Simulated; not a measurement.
**A single-molecule junction: (CH2)4 chain with direct metal-carbon ends, between Au (111) faces with pyramids**

Wanted: the relaxed junction, T(E), conductance and thermopower.

Main program and level: unnamed code; DFT PBE, plane waves, PAW; relaxation of a junction, electrodes held but for their tips, in the first sound run; inputs show where later runs differ.

**1. The starting structure**

The cell holds 74 atoms: 62 Au, 4 C and 8 H. Cell: a = 8.825 Å, b = 8.825 Å, c = 28.549 Å, α = 90.0°, β = 90.0°, γ = 60.0°. Electrodes: Au (111) 3x3 face with a four-atom pyramid; the apex atoms were set 7.269 Å apart; the free molecule is CCCC. Regions: lower lead, 31 atoms (31 Au); bridge, 12 atoms (4 C and 8 H); upper lead, 31 atoms (31 Au). The structure is stacked along c, and the current runs across the ab planes.

**2. Relaxing the junction**

The bridge and the electrodes' tips relax, while 54 atoms stay at the lead's spacing, so that the ends still repeat as a lead.

The input, input.yaml:

```yaml
crystal:
  lattice:
    - [8.8246926292, 0.0, 0.0]
    - [4.4123463146, 7.6424079975, 0.0]
    - [0.0, 0.0, 28.5485868349]
  atoms:
    - { symbol: Au, position: [0.722222222, 0.722222222, 0.0] }
    - { symbol: Au, position: [0.722222222, 0.055555556, 0.0] }
    - { symbol: Au, position: [0.722222222, 0.388888889, 0.0] }
    - { symbol: Au, position: [0.055555556, 0.722222222, 0.0] }
    - { symbol: Au, position: [0.055555556, 0.055555556, 0.0] }
    - { symbol: Au, position: [0.055555556, 0.388888889, 0.0] }
    - { symbol: Au, position: [0.388888889, 0.722222222, 0.0] }
    - { symbol: Au, position: [0.388888889, 0.055555556, 0.0] }
    - { symbol: Au, position: [0.388888889, 0.388888889, 0.0] }
    - { symbol: Au, position: [0.833333333, 0.833333333, 0.084129457] }
    - { symbol: Au, position: [0.833333333, 0.166666667, 0.084129457] }
    - { symbol: Au, position: [0.833333333, 0.5, 0.084129457] }
    - { symbol: Au, position: [0.166666667, 0.833333333, 0.084129457] }
    - { symbol: Au, position: [0.166666667, 0.166666667, 0.084129457] }
    - { symbol: Au, position: [0.166666667, 0.5, 0.084129457] }
    - { symbol: Au, position: [0.5, 0.833333333, 0.084129457] }
    - { symbol: Au, position: [0.5, 0.166666667, 0.084129457] }
    - { symbol: Au, position: [0.5, 0.5, 0.084129457] }
    - { symbol: Au, position: [0.944444444, 0.944444444, 0.168258915] }
    - { symbol: Au, position: [0.944444444, 0.277777778, 0.168258915] }
    - { symbol: Au, position: [0.944444444, 0.611111111, 0.168258915] }
    - { symbol: Au, position: [0.277777778, 0.944444444, 0.168258915] }
    - { symbol: Au, position: [0.277777778, 0.277777778, 0.168258915] }
    - { symbol: Au, position: [0.277777778, 0.611111111, 0.168258915] }
    - { symbol: Au, position: [0.611111111, 0.944444444, 0.168258915] }
    - { symbol: Au, position: [0.611111111, 0.277777778, 0.168258915] }
    - { symbol: Au, position: [0.611111111, 0.611111111, 0.168258915] }
    - { symbol: Au, position: [0.388888889, 0.388888889, 0.252388372] }
    - { symbol: Au, position: [0.722222222, 0.388888889, 0.252388372] }
    - { symbol: Au, position: [0.388888889, 0.722222222, 0.252388372] }
    - { symbol: Au, position: [0.5, 0.5, 0.330628768] }
    - { symbol: C, position: [0.40797694, 0.49999997, 0.39640154] }
    - { symbol: C, position: [0.532636239, 0.499999839, 0.433160426] }
    - { symbol: C, position: [0.467363687, 0.499999781, 0.482710107] }
    - { symbol: C, position: [0.592022931, 0.499999906, 0.519468977] }
    - { symbol: H, position: [0.394210184, 0.383889426, 0.399765113] }
    - { symbol: H, position: [0.278099554, 0.616110381, 0.399765191] }
    - { symbol: H, position: [0.662255912, 0.384543266, 0.42811812] }
    - { symbol: H, position: [0.546799572, 0.615456289, 0.428118137] }
    - { symbol: H, position: [0.453200577, 0.384543188, 0.4877524] }
    - { symbol: H, position: [0.337743923, 0.615456241, 0.487752407] }
    - { symbol: H, position: [0.721900332, 0.383889564, 0.51610535] }
    - { symbol: H, position: [0.60578979, 0.616110364, 0.516105319] }
    - { symbol: Au, position: [0.5, 0.5, 0.585241775] }
    - { symbol: Au, position: [0.611111111, 0.611111111, 0.66348217] }
    - { symbol: Au, position: [0.277777778, 0.611111111, 0.66348217] }
    - { symbol: Au, position: [0.611111111, 0.277777778, 0.66348217] }
    - { symbol: Au, position: [0.388888889, 0.388888889, 0.747611628] }
    - { symbol: Au, position: [0.388888889, 0.722222222, 0.747611628] }
    - { symbol: Au, position: [0.388888889, 0.055555556, 0.747611628] }
    - { symbol: Au, position: [0.722222222, 0.388888889, 0.747611628] }
    - { symbol: Au, position: [0.722222222, 0.722222222, 0.747611628] }
    - { symbol: Au, position: [0.722222222, 0.055555556, 0.747611628] }
    - { symbol: Au, position: [0.055555556, 0.388888889, 0.747611628] }
    - { symbol: Au, position: [0.055555556, 0.722222222, 0.747611628] }
    - { symbol: Au, position: [0.055555556, 0.055555556, 0.747611628] }
    - { symbol: Au, position: [0.5, 0.5, 0.831741085] }
    - { symbol: Au, position: [0.5, 0.833333333, 0.831741085] }
    - { symbol: Au, position: [0.5, 0.166666667, 0.831741085] }
    - { symbol: Au, position: [0.833333333, 0.5, 0.831741085] }
    - { symbol: Au, position: [0.833333333, 0.833333333, 0.831741085] }
    - { symbol: Au, position: [0.833333333, 0.166666667, 0.831741085] }
    - { symbol: Au, position: [0.166666667, 0.5, 0.831741085] }
    - { symbol: Au, position: [0.166666667, 0.833333333, 0.831741085] }
    - { symbol: Au, position: [0.166666667, 0.166666667, 0.831741085] }
    - { symbol: Au, position: [0.611111111, 0.611111111, 0.915870543] }
    - { symbol: Au, position: [0.611111111, 0.944444444, 0.915870543] }
    - { symbol: Au, position: [0.611111111, 0.277777778, 0.915870543] }
    - { symbol: Au, position: [0.944444444, 0.611111111, 0.915870543] }
    - { symbol: Au, position: [0.944444444, 0.944444444, 0.915870543] }
    - { symbol: Au, position: [0.944444444, 0.277777778, 0.915870543] }
    - { symbol: Au, position: [0.277777778, 0.611111111, 0.915870543] }
    - { symbol: Au, position: [0.277777778, 0.944444444, 0.915870543] }
    - { symbol: Au, position: [0.277777778, 0.277777778, 0.915870543] }
kpoints:
  mp_grid: { grid: [2, 2, 1] }
scf:
  occupations: { method: fermi_dirac, width: 0.1 }
hamiltonian:
  xc: pbe
relax:
  constraints:
    - { sites: [0, 1, 2, 3, 4, 5, 6, 7, 8, 9, 10, 11, 12, 13, 14, 15, 16, 17, 18, 19, 20, 21, 22, 23, 24, 25, 26, 47, 48, 49, 50, 51, 52, 53, 54, 55, 56, 57, 58, 59, 60, 61, 62, 63, 64, 65, 66, 67, 68, 69, 70, 71, 72, 73] }
  f_tol: 0.05
  max_steps: 35
```

Launch:

```console
dft run input.yaml --threads 16 --pin off --max-ram 32768MiB --backend cpu --events-out ev --progress --plain --runs-dir out
```

Numbers of over 12 decimals in the logs are rounded to 6 here.

The log of the run:

```text
Warning: the atoms were moved onto the symmetric positions of the space group found under crystal.symmetry.tolerance 1.0e-5 (fractional; no operation is sought that the atoms, as they stand in a round, miss by more than twice it, and no atom is moved by as much as it), and the run uses the moved positions. Before a round's move an operation carried an atom to 4.77e-6 Å from where it should land, the largest such dist [...]
Engine: dft, x86_64-unknown-linux-gnu
Pseudopotentials: kind: paw
Pseudopotential: Au, paw, valence charge 19, recommended cutoff 420 eV (normal), Au.paw
Pseudopotential: C, paw, valence charge 4, recommended cutoff 420 eV (normal), C.paw
Pseudopotential: H, paw, valence charge 1, recommended cutoff 420 eV (normal), H.paw
Functional definition: PBE
  parameter kappa = 0.804
  parameter beta = 0.066725
  exchange = pbe_x(kappa = kappa, mu = beta*pi^2/3)
  correlation = pbe_c(beta = beta)
Crystal: 74 atoms, lattice volume = 1925.371 Å³
Basis set: ecut = 420 eV, 37541 PW (Γ), exchange–correlation on 120×120×384 points (8 copies of the dense FFT grid, shifted against one another)
Bands: 722, of which v1, the nominal top of the filled ones, is band 601 counted from 1 (600 counted from 0)
Symmetry: 2 space group operations
Space group: P-1 (ITA 2), of the structure as read, at distance tolerance 1.2e-4 Å
k-points: 4
Non-local potential: Au, projectors of the file, l = 0: 3, l = 1: 2, l = 2: 2, l = 3: 1
Non-local potential: C, projectors of the file, l = 0: 2, l = 1: 2, l = 2: 1
Non-local potential: H, projectors of the file, l = 0: 2, l = 1: 1
PAW form: soft (Blöchl's): semilocal exchange-correlation on the pseudo side does not see the compensation charge
PAW one-centre angular grid: Au, 590 points (default); XC on 64 Gauss nodes
PAW one-centre angular grid: C, 110 points (default); XC on 64 Gauss nodes
PAW one-centre angular grid: H, 110 points (default); XC on 64 Gauss nodes
Initial density: superposition of atomic densities (neutral atoms: chi_scale 0, normalization atom), corrected by the library's trained network
Initial wavefunctions: pseudopotential atomic-orbital guess
Functional: x = pbe(κ = 0.804, μ = 0.219515), c = pbe(β = 0.066725)
SCF iter   1: F=—  HF=-816378.628226 eV  |F-HF|=—  |Δ(HF+E_count)|=         —  Δρ=3.65e-3  dr2=7.05e0  ethr=1.77e-3  ⟨swp⟩=6.0  Hψ=10837  notcnv=0  defer=159
preconditioner: auto → LDOS  [metal: Δε(μ)=0.036 eV  Ē_g=8.891 eV  σ=0.100 eV  W_gap=0.09  n_scr=526 (ndim 8)  ℏωp=22.5 eV  f_vac=0.349  D(μ)=34.72/eV (n_scr^D=214)  β→1.0]
SCF iter   2: F=—  HF=-816378.462670 eV  |F-HF|=—  |Δ(HF+E_count)|=   1.66e-1  Δρ=2.26e-3  dr2=1.85e-1  ethr=5.87e-4  ⟨swp⟩=2.0  Hψ=3409  notcnv=0  defer=341
SCF iter   3: F=—  HF=-816378.438386 eV  |F-HF|=—  |Δ(HF+E_count)|=   2.43e-2  Δρ=1.18e-3  dr2=4.55e-2  ethr=1.54e-5  ⟨swp⟩=2.0  Hψ=4782  notcnv=0  defer=336
SCF iter   4: F=—  HF=-816378.432738 eV  |F-HF|=—  |Δ(HF+E_count)|=   5.65e-3  Δρ=1.92e-4  dr2=2.37e-3  ethr=3.79e-6  ⟨swp⟩=2.0  Hψ=4054  notcnv=0  defer=336
SCF iter   5: F=—  HF=-816378.432567 eV  |F-HF|=—  |Δ(HF+E_count)|=   1.72e-4  Δρ=7.97e-5  dr2=4.29e-4  ethr=1.97e-7  ⟨swp⟩=2.2  Hψ=4124  notcnv=0  defer=336
SCF iter   6: F=-816378.432472 eV  HF=-816378.432500 eV  |F-HF|=2.87e-5  |Δ(HF+E_count)|=   6.64e-5  Δρ=2.25e-5  dr2=3.57e-5  ethr=5.20e-9  ⟨swp⟩=3.0  Hψ=10539  notcnv=0
SCF 1 converged in 6 iterations: F = -816378.432472 eV  dr2 = 3.57e-5
  greatest PAW one-centre occupation: 1.000 electrons in one spin orbital (limit 2), on the Au atom at site 51 (counted from 0), in its partial waves of l = 0
relax step   1: F+E_penalty+E_count = -816378.43247174 eV  Δ(F+E_penalty+E_count) = +0.000e0 eV  max|allowed force component| = 9.426e-1 eV/Å  Δτ_max = 0.0000 Å  (6 SCF iters, dr2 threshold 6.25e-5 eV, accepted)
Initial density: handed on by an earlier stage of this run
Initial wavefunctions: those handed on with the density
iter 1 solved again at ethr=7.02e-5 eV; its pass at ethr=3.10e-3 eV (dr2=8.44e-1 eV) is discarded
SCF iter   1: F=—  HF=-816379.123030 eV  |F-HF|=—  |Δ(HF+E_count)|=         —  Δρ=5.63e-3  dr2=6.48e-1  ethr=7.02e-5  ⟨swp⟩=2.0  Hψ=10508  notcnv=0  defer=345
preconditioner: auto → LDOS  [metal: Δε(μ)=0.043 eV  Ē_g=9.035 eV  σ=0.100 eV  W_gap=0.11  n_scr=526 (ndim 8)  ℏωp=22.5 eV  f_vac=0.354  D(μ)=29.87/eV (n_scr^D=164)  β→1.0]
SCF iter   2: F=—  HF=-816379.098907 eV  |F-HF|=—  |Δ(HF+E_count)|=   2.41e-2  Δρ=3.46e-3  dr2=4.27e-1  ethr=5.39e-5  ⟨swp⟩=2.8  Hψ=4857  notcnv=0  defer=345
SCF iter   3: F=—  HF=-816378.998651 eV  |F-HF|=—  |Δ(HF+E_count)|=   1.00e-1  Δρ=7.98e-4  dr2=2.68e-2  ethr=3.55e-5  ⟨swp⟩=2.0  Hψ=4855  notcnv=0  defer=345
SCF iter   4: F=—  HF=-816378.997291 eV  |F-HF|=—  |Δ(HF+E_count)|=   1.36e-3  Δρ=1.97e-4  dr2=1.56e-3  ethr=2.23e-6  ⟨swp⟩=2.2  Hψ=4461  notcnv=0  defer=345
SCF iter   5: F=—  HF=-816378.997039 eV  |F-HF|=—  |Δ(HF+E_count)|=   2.52e-4  Δρ=4.83e-5  dr2=1.45e-4  ethr=1.29e-7  ⟨swp⟩=2.8  Hψ=5244  notcnv=0  defer=345
SCF iter   6: F=-816378.997017 eV  HF=-816378.997028 eV  |F-HF|=1.05e-5  |Δ(HF+E_count)|=   1.09e-5  Δρ=1.54e-5  dr2=1.38e-5  ethr=4.62e-9  ⟨swp⟩=2.8  Hψ=9779  notcnv=0
SCF 2 converged in 6 iterations: F = -816378.997017 eV  dr2 = 1.38e-5
relax step   2: F+E_penalty+E_count = -816378.99701718 eV  Δ(F+E_penalty+E_count) = -5.645e-1 eV  max|allowed force component| = 4.167e-1 eV/Å  Δτ_max = 0.1956 Å  (6 SCF iters, dr2 threshold 5.55e-5 eV, accepted)
SCF iter   1: F=—  HF=-816379.065293 eV  |F-HF|=—  |Δ(HF+E_count)|=         —  Δρ=2.88e-3  dr2=9.30e-2  ethr=6.71e-5  ⟨swp⟩=4.8  Hψ=6526  notcnv=0  defer=345
preconditioner: auto → LDOS  [metal: Δε(μ)=0.041 eV  Ē_g=9.054 eV  σ=0.100 eV  W_gap=0.10  n_scr=526 (ndim 8)  ℏωp=22.5 eV  f_vac=0.354  D(μ)=30.99/eV (n_scr^D=176)  β→1.0]
SCF iter   2: F=—  HF=-816379.054931 eV  |F-HF|=—  |Δ(HF+E_count)|=   1.04e-2  Δρ=1.18e-3  dr2=3.90e-2  ethr=7.73e-6  ⟨swp⟩=3.0  Hψ=5707  notcnv=0  defer=345
SCF iter   3: F=—  HF=-816379.044260 eV  |F-HF|=—  |Δ(HF+E_count)|=   1.07e-2  Δρ=3.59e-4  dr2=4.49e-3  ethr=3.25e-6  ⟨swp⟩=3.0  Hψ=4289  notcnv=0  defer=345
SCF iter   4: F=—  HF=-816379.047168 eV  |F-HF|=—  |Δ(HF+E_count)|=   2.91e-3  Δρ=7.23e-5  dr2=1.24e-4  ethr=3.74e-7  ⟨swp⟩=2.0  Hψ=4105  notcnv=0  defer=345
SCF iter   5: F=—  HF=-816379.047149 eV  |F-HF|=—  |Δ(HF+E_count)|=   1.86e-5  Δρ=2.07e-5  dr2=1.79e-5  ethr=1.03e-8  ⟨swp⟩=3.0  Hψ=5280  notcnv=0  defer=345
SCF iter   6: F=-816379.047146 eV  HF=-816379.047148 eV  |F-HF|=1.20e-6  |Δ(HF+E_count)|=   1.66e-6  Δρ=5.72e-6  dr2=1.66e-6  ethr=9.03e-10  ⟨swp⟩=4.0  Hψ=8886  notcnv=0
SCF 3 converged in 6 iterations: F = -816379.047146 eV  dr2 = 1.66e-6
[...]
E_hartree    = 711262.133388
  E_xc         = -14361.665574
  E_vxc        = -17339.569279  (∫ρ·V_xc dr)
  E_paw        = -602226.076700  (= ΣΔE_a)
  E_vpaw       = -22466.099639  (= ΣTr[D̂ρ^β])
  E_aug_tail   = 0.075762  (compensation charges beyond the density's cutoff)
  E_ewald      = 497313.554321
  E_smearing   = -0.990037  (= −TS)
  E_closure    = 0.000000  (closes the sum)
  Σ components = -816379.051762   (vs F -816379.051762, Δ=0.00e0)
--- Forces (eV/Å), atoms counted from 1 ---
  atom   1  Au     0.02510907     0.01359488     0.00513291
  atom   2  Au     0.00182474    -0.02750445     0.01017891
  atom   3  Au     0.02411434    -0.01866469     0.03896229
  atom   4  Au    -0.02251092     0.01437324     0.01624452
  atom   5  Au     0.00863171     0.00721744     0.02312793
  atom   6  Au    -0.00339685    -0.01303891     0.01783524
  atom   7  Au    -0.00723359     0.02813772     0.04146881
  atom   8  Au    -0.01248395     0.00570381     0.01093606
  atom   9  Au    -0.02456305    -0.01080746     0.04244725
  atom  10  Au    -0.00968000    -0.00052330    -0.11073932
  atom  11  Au    -0.05142251     0.04129986    -0.15066476
  atom  12  Au    -0.05892339     0.03010066    -0.14923904
  atom  13  Au     0.01111781    -0.06243270    -0.16485919
  atom  14  Au     0.01674719    -0.00073710     0.06352555
  atom  15  Au     0.05346291     0.02248535    -0.17576126
  atom  16  Au     0.00154679    -0.05971953    -0.16422125
  atom  17  Au     0.04653464     0.02827423    -0.17558709
  atom  18  Au     0.00338463     0.00009295    -0.27693993
  atom  19  Au    -0.05302933    -0.02964296     0.02010604
  atom  20  Au     0.12870223    -0.08470028     0.33739697
  atom  21  Au    -0.00002676     0.06903698     0.01951187
  atom  22  Au    -0.01632880     0.19805189     0.31899070
  atom  23  Au    -0.21452827    -0.11594214     0.28433347
  atom  24  Au    -0.51215903     0.32298223    -0.13175911
  atom  25  Au     0.06551432    -0.03731471     0.01933143
  atom  26  Au     0.04441313    -0.59227835    -0.12675389
  atom  27  Au     0.51881178     0.26717567    -0.12746795
  atom  28  Au     0.00023658     0.00072226    -0.00019830
  atom  29  Au    -0.00042771    -0.00055460    -0.00055513
  atom  30  Au    -0.00099242    -0.00049849     0.00056694
  atom  31  Au     0.00398182     0.00161547    -0.00840297
  atom  32  C      0.01785678     0.00094627     0.02530642
  atom  33  C      0.00905567    -0.00187807     0.02933107
  atom  34  C     -0.00905567     0.00187807    -0.02933107
  atom  35  C     -0.01785678    -0.00094627    -0.02530642
  atom  36  H     -0.01015630    -0.00912535    -0.00620852
  atom  37  H     -0.01518092     0.00676591    -0.00692888
  atom  38  H      0.00392476     0.00021105    -0.00785278
  atom  39  H      0.00008846     0.00085344    -0.00889539
  atom  40  H     -0.00008846    -0.00085344     0.00889539
[...]
atom  63  Au     0.05892339    -0.03010066     0.14923904
  atom  64  Au     0.05142251    -0.04129986     0.15066476
  atom  65  Au     0.00968000     0.00052330     0.11073932
  atom  66  Au     0.02456305     0.01080746    -0.04244725
  atom  67  Au     0.01248395    -0.00570381    -0.01093606
  atom  68  Au     0.00723359    -0.02813772    -0.04146881
  atom  69  Au     0.00339685     0.01303891    -0.01783524
  atom  70  Au    -0.00863171    -0.00721744    -0.02312793
  atom  71  Au     0.02251092    -0.01437324    -0.01624452
  atom  72  Au    -0.02411434     0.01866469    -0.03896229
  atom  73  Au    -0.00182474     0.02750445    -0.01017891
  atom  74  Au    -0.02510907    -0.01359488    -0.00513291
  max |Σ_I F_I| component: 1.18e-16 eV/Å
--- Relaxed structure (6 steps of the walk, 6 accepted, 0 SCFs on fresh bases) ---
  F+E_penalty+E_count = -816379.05176229 eV   max|allowed force component| = 2.933e-2 eV/Å
  atoms:
    - { symbol: Au, position: [0.722222, 0.722222, -2.4729729826422635e-9] }
    - { symbol: Au, position: [0.722222, 0.055556, -2.4729729826422635e-9] }
    - { symbol: Au, position: [0.722222, 0.388888889, -2.4729729826422635e-9] }
    - { symbol: Au, position: [0.055556, 0.722222, -2.4729729826422635e-9] }
    - { symbol: Au, position: [0.055556, 0.055556, -2.4729729826422635e-9] }
    - { symbol: Au, position: [0.055556, 0.388888889, -2.4729729826422635e-9] }
    - { symbol: Au, position: [0.388889, 0.722222, -2.4729729826422635e-9] }
    - { symbol: Au, position: [0.388888889, 0.055556, -2.4729729826422635e-9] }
    - { symbol: Au, position: [0.388889, 0.388888889, -2.4729729826422635e-9] }
    - { symbol: Au, position: [0.833333, 0.833333, 0.084129] }
    - { symbol: Au, position: [0.833333, 0.166666667, 0.084129] }
    - { symbol: Au, position: [0.833333, 0.5, 0.084129] }
    - { symbol: Au, position: [0.166666667, 0.833333, 0.084129] }
    - { symbol: Au, position: [0.166667, 0.166666667, 0.084129] }
    - { symbol: Au, position: [0.166667, 0.5, 0.084129] }
    - { symbol: Au, position: [0.500000, 0.833333, 0.084129] }
    - { symbol: Au, position: [0.500000, 0.166666667, 0.084129] }
    - { symbol: Au, position: [0.5, 0.5, 0.084129] }
    - { symbol: Au, position: [0.944444, 0.944444, 0.168259] }
    - { symbol: Au, position: [0.944444, 0.277778, 0.168259] }
    - { symbol: Au, position: [0.944444, 0.611111111, 0.168259] }
    - { symbol: Au, position: [0.277778, 0.944444, 0.168259] }
    - { symbol: Au, position: [0.277778, 0.277778, 0.168259] }
    - { symbol: Au, position: [0.277778, 0.611111111, 0.168259] }
    - { symbol: Au, position: [0.611111111, 0.944444, 0.168259] }
    - { symbol: Au, position: [0.611111111, 0.277778, 0.168259] }
    - { symbol: Au, position: [0.611111, 0.611111111, 0.168259] }
    - { symbol: Au, position: [0.388829, 0.387715, 0.245898] }
    - { symbol: Au, position: [0.715468, 0.393101, 0.247289] }
    - { symbol: Au, position: [0.392188, 0.719476, 0.246531] }
    - { symbol: Au, position: [0.487430, 0.500077, 0.324481] }
    - { symbol: C, position: [0.416191, 0.498101, 0.394765] }
    - { symbol: C, position: [0.535885, 0.500650, 0.432833] }
    - { symbol: C, position: [0.464115, 0.499350, 0.483038] }
    - { symbol: C, position: [0.583809, 0.501899, 0.521106] }
    - { symbol: H, position: [0.404757, 0.379733, 0.396832] }
    - { symbol: H, position: [0.284197, 0.613411, 0.396797] }
    - { symbol: H, position: [0.668184, 0.386475, 0.429773] }
    - { symbol: H, position: [0.549376, 0.617588, 0.429747] }
    - { symbol: H, position: [0.450624, 0.382412, 0.486123] }
    - { symbol: H, position: [0.331816, 0.613525, 0.486098] }
    - { symbol: H, position: [0.715803, 0.386589, 0.519073] }
    - { symbol: H, position: [0.595243, 0.620267, 0.519039] }
    - { symbol: Au, position: [0.512570, 0.499923, 0.591390] }
    - { symbol: Au, position: [0.611171, 0.612285, 0.669972] }
    - { symbol: Au, position: [0.284532, 0.606899, 0.668582] }
    - { symbol: Au, position: [0.607812, 0.280524, 0.669339] }
    - { symbol: Au, position: [0.388889, 0.388888889, 0.747612] }
    - { symbol: Au, position: [0.388889, 0.722222, 0.747612] }
    - { symbol: Au, position: [0.388888889, 0.055556, 0.747612] }
    - { symbol: Au, position: [0.722222, 0.388888889, 0.747612] }
    - { symbol: Au, position: [0.722222, 0.722222, 0.747612] }
[...]
- { symbol: Au, position: [0.166667, 0.5, 0.831741] }
    - { symbol: Au, position: [0.166666667, 0.833333, 0.831741] }
    - { symbol: Au, position: [0.166667, 0.166666667, 0.831741] }
    - { symbol: Au, position: [0.611111, 0.611111111, 0.915871] }
    - { symbol: Au, position: [0.611111111, 0.944444, 0.915871] }
    - { symbol: Au, position: [0.611111111, 0.277778, 0.915871] }
    - { symbol: Au, position: [0.944444, 0.611111111, 0.915871] }
    - { symbol: Au, position: [0.944444, 0.944444, 0.915871] }
    - { symbol: Au, position: [0.944444, 0.277778, 0.915871] }
    - { symbol: Au, position: [0.277778, 0.611111111, 0.915871] }
    - { symbol: Au, position: [0.277778, 0.944444, 0.915871] }
    - { symbol: Au, position: [0.277778, 0.277778, 0.915871] }
[key lines of the parts left out:]
SCF converged after 4 iterations
Free energy (F): -816379.051762 eV
Fermi energy:    9.332468 eV
```

Wall time 79 s (16 threads of Intel Xeon 6975P-C (Granite Rapids), shared host); peak memory 18 GiB.

(Part 1 of 3 ends here.)

[Logs are printed without paths, hosts, clocks, repeated set-up lines and the standing remarks that a program may print on its own settings, such as how far it seeks lower states.]

[Hosts, paths, dates, database ids (printed as entryN), source tags and the programs' standing remarks are cut or masked in the printed files.]
